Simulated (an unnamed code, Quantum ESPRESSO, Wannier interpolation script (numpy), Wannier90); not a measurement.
# honeycomb GaBi sheet capped with F on both sides: topological class of the filled bands

Do the filled bands of honeycomb GaBi sheet capped with F on both sides carry a topological index?

Program: the unnamed code. Level of theory: PBE, plane waves, spinors with spin–orbit coupling. Results are calculated unless marked as measured.

### 1. The starting structure

The cell holds 4 atoms: 1 Ga, 1 Bi and 2 F. Cell: a = 4.788 Å, b = 4.788 Å, c = 17.440 Å, α = 90.0°, β = 90.0°, γ = 120.0°. own sheet built from covalent radii, 13 A of vacuum; start for a relaxation. Vacuum lies along c.

Coordinates:

```cif
data_structure
_symmetry_space_group_name_H-M 'P 1'
_symmetry_Int_Tables_number 1
_cell_length_a 4.7876
_cell_length_b 4.7876
_cell_length_c 17.4400
_cell_angle_alpha 90.000
_cell_angle_beta 90.000
_cell_angle_gamma 120.000
_cell_volume 346.19
loop_
_atom_site_label
_atom_site_type_symbol
_atom_site_fract_x
_atom_site_fract_y
_atom_site_fract_z
_atom_site_occupancy
Ga1 Ga 0.33333 0.66667 0.52093 1
Bi2 Bi 0.66667 0.33333 0.48653 1
F3 F 0.33333 0.66667 0.62357 1
F4 F 0.66667 0.33333 0.36898 1
```

 

### 2. Coarse relaxation

The built sheet is only a guess, so atoms and in-plane cell are relaxed first, cheaply: no spin–orbit coupling and a coarse mesh. The height of the cell is held.

input.yaml

```yaml
crystal:
  lattice:
    - [4.787586, 0.0, 0.0]
    - [-2.393793, 4.146171, 0.0]
    - [0.0, 0.0, 17.44]
  atoms:
    - { symbol: Ga, position: [0.33333333, 0.66666667, 0.5209289] }
    - { symbol: Bi, position: [0.66666667, 0.33333333, 0.48652523] }
    - { symbol: F, position: [0.33333333, 0.66666667, 0.62356651] }
    - { symbol: F, position: [0.66666667, 0.33333333, 0.36897936] }
kpoints:
  mp_grid: { grid: [4, 4, 1] }
scf:
  occupations: { method: fermi_dirac, width: 0.05 }
  max_iter: 100
hamiltonian:
  xc: pbe
relax:
  adjacent_minimum: "off"
  f_tol: 0.05
  max_steps: 40
  cell: { fix: [c, alpha, beta] }
```

Run with:

```console
$ dft run input.yaml --threads 4 --pin off --max-ram 10240MiB --backend cpu --events-out ev --progress --plain --runs-dir out
```

Numbers of over 12 decimals in the logs are rounded to 6 here.

Log:

```text
Engine: dft, aarch64-unknown-linux-gnu
Pseudopotentials: kind: paw
Pseudopotential: Ga, paw, valence charge 13, recommended cutoff 420 eV (normal), Ga.paw
Pseudopotential: Bi, paw, valence charge 15, recommended cutoff 420 eV (normal), Bi.paw
Pseudopotential: F, paw, valence charge 7, recommended cutoff 420 eV (normal), F.paw
Functional definition: PBE
  parameter kappa = 0.804
[...]
cell:  # Å, volume = 360.1432 Å³
    - [4.883139, 0, 0]
    - [-2.441569, 4.228922, 0]
    - [0, 0, 17.44]
  atoms:
    - { symbol: Ga, position: [0.333333, 0.666667, 0.517717] }
    - { symbol: Bi, position: [0.666667, 0.333333, 0.489069] }
    - { symbol: F, position: [0.333333, 0.666667, 0.620989] }
    - { symbol: F, position: [0.666667, 0.333333, 0.372225] }
[key lines of the parts left out:]
SCF converged after 6 iterations
Free energy (F): -17795.801534 eV
Fermi energy:    -3.916179 eV
P = ⅓ Tr σ = 0.0112 GPa (0.112 kbar)
```

Elapsed: 6.3 s, on 4 threads of Arm Neoverse V2, shared host; peak memory 0.59 GiB.

Relaxation path:

| step | energy less that of the first step (eV) | largest force component (eV/Å) | pressure (GPa) | volume (Å³) |
| --- | --- | --- | --- | --- |
| 1 | 0.0000 | 0.2650 | 0.15 | 346.19 |
| 2 | 0.0309 | 0.4744 | 0.33 | 356.58 |
| 3 | -0.0153 | 0.0577 | 0.07 | 355.02 |
| 4 | -0.0150 | 0.0224 | 0.00 | 357.91 |
| 5* | -0.0227 | 0.0228 | 0.04 | 357.91 |
| 6 | -0.0221 | 0.0070 | 0.01 | 360.14 |
| 7* | -0.0232 | 0.0069 | 0.01 | 360.14 |

Relaxation steps marked * repeat the geometry before them on a plane-wave basis chosen anew for their cell, so energy and pressure can jump there. Relaxation step 2 was tried and not accepted.

Forces are held to the 6 operations that the run works with; a distortion that breaks them can't arise in this run.

| cell as run | before | after | change |
| --- | --- | --- | --- |
| a (Å) | 4.788 | 4.883 | +2.0 % |
| b (Å) | 4.788 | 4.883 | +2.0 % |

The atoms that moved most (Å, along periodic axes as changes of fractional coordinates times the final cell, across vacuum about the mean position):

| atom | dx | dy | dz | length |
| --- | --- | --- | --- | --- |
| F4 | 0.000 | 0.000 | 0.057 | 0.057 |
| Ga1 | 0.000 | 0.000 | -0.056 | 0.056 |
| F3 | 0.000 | 0.000 | -0.045 | 0.045 |
| Bi2 | 0.000 | 0.000 | 0.044 | 0.044 |

The relaxed structure:

```xyz
4
Lattice="4.8831 0.0000 0.0000 -2.4416 4.2289 0.0000 0.0000 0.0000 17.4400" Properties=species:S:1:pos:R:3
Ga    0.0000    2.8193    9.0290
Bi    2.4416    1.4096    8.5294
F     0.0000    2.8193   10.8300
F     2.4416    1.4096    6.4916
```

### 3. Relaxation

A finer mesh and a tighter force limit carry the relaxation on; a new start also renews the basis for the changed cell.

input.yaml

```yaml
crystal:
  lattice:
    - [4.8831387353, 0.0, 0.0]
    - [-2.4415693676, 4.228922195, 0.0]
    - [0.0, 0.0, 17.44]
  atoms:
    - { symbol: Ga, position: [0.3333333333, 0.6666666667, 0.517717096] }
    - { symbol: Bi, position: [0.6666666667, 0.3333333333, 0.4890692055] }
    - { symbol: F, position: [0.3333333333, 0.6666666667, 0.6209885656] }
    - { symbol: F, position: [0.6666666667, 0.3333333333, 0.372225133] }
kpoints:
  mp_grid: { grid: [6, 6, 1] }
scf:
  occupations: { method: fermi_dirac, width: 0.05 }
  max_iter: 100
hamiltonian:
  xc: pbe
relax:
  adjacent_minimum: "off"
  f_tol: 0.01
  max_steps: 60
  cell: { fix: [c, alpha, beta] }
```

Log:

```text
[...]
Crystal: 4 atoms, lattice volume = 360.143 Å³
Basis set: ecut = 420 eV, 7013 PW (Γ), exchange–correlation on 72×72×240 points (8 copies of the dense FFT grid, shifted against one another)
Bands: 26, of which v1, the nominal top of the filled ones, is band 21 counted from 1 (20 counted from 0)
Symmetry: 6 space group operations
[...]
k-points: 7 of 36 (time reversal used)
[...]
--- Relaxed structure (4 steps of the walk, 3 accepted, 1 SCFs on fresh bases) ---
[...]
cell:  # Å, volume = 356.4705 Å³
    - [4.858176, -2.8719909851143477e-11, 0]
    - [-2.429088, 4.207304, 0]
    - [0, 0, 17.44]
  atoms:
    - { symbol: Ga, position: [0.333333, 0.666667, 0.518309] }
    - { symbol: Bi, position: [0.666667, 0.333333, 0.488503] }
    - { symbol: F, position: [0.333333, 0.666667, 0.621507] }
    - { symbol: F, position: [0.666667, 0.333333, 0.371681] }
[key lines of the parts left out:]
SCF converged after 6 iterations
Free energy (F): -17795.848528 eV
Fermi energy:    -3.898854 eV
P = ⅓ Tr σ = -0.0059 GPa (-0.059 kbar)
```

Wall time 5.9 s (4 threads); peak memory 0.64 GiB; 22 s of CPU time.

The steps of the relaxation:

| step | energy less that of the first step (eV) | largest force component (eV/Å) | pressure (GPa) | volume (Å³) |
| --- | --- | --- | --- | --- |
| 1 | 0.0000 | 0.0299 | -0.05 | 360.14 |
| 2 | 0.0001 | 0.0844 | -0.07 | 357.44 |
| 3 | -0.0025 | 0.0150 | -0.02 | 357.29 |
| 4 | -0.0030 | 0.0043 | 0.00 | 356.47 |
| 5* | -0.0014 | 0.0041 | -0.01 | 356.47 |

Relaxation steps marked * repeat the geometry before them on a plane-wave basis chosen anew for their cell, so energy and pressure can jump there. Relaxation step 2 was tried and not accepted.

The run keeps the 6 symmetry operations that it works with, so distortions that break them were not tested.

| cell as run | before | after | change |
| --- | --- | --- | --- |
| a (Å) | 4.883 | 4.858 | -0.5 % |
| b (Å) | 4.883 | 4.858 | -0.5 % |

The atoms that moved most (Å, along periodic axes as changes of fractional coordinates times the final cell, across vacuum about the mean position):

| atom | dx | dy | dz | length |
| --- | --- | --- | --- | --- |
| Ga1 | 0.000 | 0.000 | 0.010 | 0.010 |
| Bi2 | 0.000 | 0.000 | -0.010 | 0.010 |
| F4 | 0.000 | 0.000 | -0.009 | 0.009 |
| F3 | 0.000 | 0.000 | 0.009 | 0.009 |

The relaxed structure:

```xyz
4
Lattice="4.8582 0.0000 0.0000 -2.4291 4.2073 0.0000 0.0000 0.0000 17.4400" Properties=species:S:1:pos:R:3
Ga    0.0000    2.8049    9.0393
Bi    2.4291    1.4024    8.5195
F     0.0000    2.8049   10.8391
F     2.4291    1.4024    6.4821
```

### 4. Self-consistent run, the unnamed code

Spin–orbit coupling can change the order of the bands, so the run uses two-component states.

input.yaml

```yaml
crystal:
  lattice:
    - [4.8581757509, 0.0, 0.0]
    - [-2.4290878754, 4.2073036163, 0.0]
    - [0.0, 0.0, 17.44]
  atoms:
    - { symbol: Ga, position: [0.3333333333, 0.6666666667, 0.5183089941] }
    - { symbol: Bi, position: [0.6666666667, 0.3333333333, 0.4885034027] }
    - { symbol: F, position: [0.3333333333, 0.6666666667, 0.6215067089] }
    - { symbol: F, position: [0.6666666667, 0.3333333333, 0.3716808944] }
kpoints:
  mp_grid: { grid: [5, 5, 1] }
  band_path:
    path:
      - [0.0, 0.0, 0.0]
      - [0.5, 0.0, 0.0]
      - [0.3333333333, 0.3333333333, 0.0]
      - [0.0, 0.0, 0.0]
    npoints: 15
scf:
  occupations: { method: fermi_dirac, width: 0.05 }
  n_extra_bands: 12
  max_iter: 120
hamiltonian:
  xc: pbe
magnetization:
  noncollinear: true
  spin_orbit: true
output:
  write_bands: true
  eigenvalues: true
checkpoint:
  write: ck
```

Log:

```text
[...]
non-collinear run that drives no moment, with spin-orbit: no starting moment large enough to seed its density (crystal.atoms[].spin), no starting occupations that ask for one, no magnetisation constraint and no magnetic field, so the semilocal B_xc is pinned to zero
Crystal: 4 atoms, lattice volume = 356.470 Å³
Basis set: ecut = 420 eV, 6953 PW (Γ)
[...]
k-point 0: bands = [... 38 lower, -4.9381, -4.9381, -4.5065, -4.5065, -3.4118, -3.4118, -2.0537, -2.0537, ... 8 higher]
  k-point 1: bands = [... 38 lower, -6.0699, -5.8864, -4.4982, -4.3576, -2.7755, -2.5688, -1.8279, -1.7099, ... 8 higher]
  k-point 2: bands = [... 38 lower, -6.5140, -6.4746, -4.7578, -4.7283, -2.5285, -2.4725, -1.2433, -1.2066, ... 8 higher]
  k-point 4: bands = [... 38 lower, -6.5853, -6.5147, -5.5374, -4.9998, -1.8552, -1.0142, -0.7836, -0.6352, ... 8 higher]
[key lines of the parts left out:]
SCF converged after 9 iterations
Magnetization: |M| = 0.0000 μB,  M = (+0.0000, +0.0000, +0.0000) μB
Free energy (F): -17837.746917 eV
Fermi energy:    -3.855329 eV
```

Wall time 32 s (4 threads); peak memory 1.7 GiB.

Numbers from this step:

```yaml
fermi_energy: -3.855 eV
gap_the_smaller_of_mesh_and_path: 0.757 eV
```

The run, held to time reversal, converged; its Fermi energy lies at -3.86 eV on this program's zero.

### 5. Topological invariants

The run restarts from the converged density, follows the filled states over planes of the zone, and reads parities where the symmetry of the state allows it.

input.yaml, the sections that differ from step 4:

```yaml
kpoints:
  mp_grid: { grid: [5, 5, 1] }
checkpoint:
  read: ck
output:
  topological_invariants: true
# crystal, scf, hamiltonian, magnetization: as in step 4
```

Log:

```text
[...]
Crystal: 4 atoms, lattice volume = 356.470 Å³
Basis set: ecut = 420 eV, 6953 PW (Γ)
Bands: 54, of which v1, the nominal top of the filled ones, is band 42 counted from 1 (41 counted from 0)
Symmetry: 6 space group operations + 6 with time reversal
[...]
k-points: 5 of 25 (time reversal used)
[...]
--- Topological invariants of the lowest 42 bands, as many as the electrons (of this functional, at the state reached) ---
  two sampled axes: the sheet's index is ν = 1
  bands 42 and 43 are separated throughout the plane, as estimated from the states at the SCF's k-points
  smallest direct gap kept (no minimum is searched for): 0.9203 eV, known to 8.5e-4 eV, at k = (0.0500, 0.0500, 0.0000) in reciprocal vectors
  plane       ν
  k3 = 0      1
[key lines of the parts left out:]
Converged-ψ floor refinement (derivative, response, wavefunction or occupation consumer): ⟨swp⟩=7.6  Hψ=1951  notcnv=0
SCF converged after 3 iterations
Magnetization: |M| = 0.0000 μB,  M = (+0.0000, +0.0000, +0.0000) μB
Free energy (F): -17837.746917 eV
Fermi energy:    -3.855484 eV
```

Run time: 24 s. Hardware: 4 threads; peak memory 1.6 GiB.

Planes of the zone:

| normal | place | result |
| --- | --- | --- |
| b3 | centre | ν = 1 |

The Z₂ index is 1: the filled bands are those of a quantum spin Hall system, with protected edge states across the direct gap.

### 6. What came out

```json
{
  "direct gap between filled and empty bands": "open",
  "Z₂ index of the sheet": "1"
}
```

**Reading.** The Z₂ index is 1: the filled bands are those of a quantum spin Hall system, with protected edge states across the direct gap. Semilocal functionals can invert narrow gaps falsely.

[Logs and program files are shortened in this print: banners, set-up blocks, solver, clock and traceback lines can be left out without a mark of their own.]

[Logs are printed without paths, hosts, clocks, repeated set-up lines and the standing remarks that a program may print on its own settings, such as how far it seeks lower states.]

[Hosts, paths, dates, database ids (printed as entryN), source tags and the programs' standing remarks are cut or masked in the printed files.]

[Where a cell is said to come from a database of computed structures, the database is the Materials Project.]

[Lattice constants of own cells that a recipe calls measured were typed without a cited source.]

[This study's Quantum ESPRESSO runs used version 7.5.]
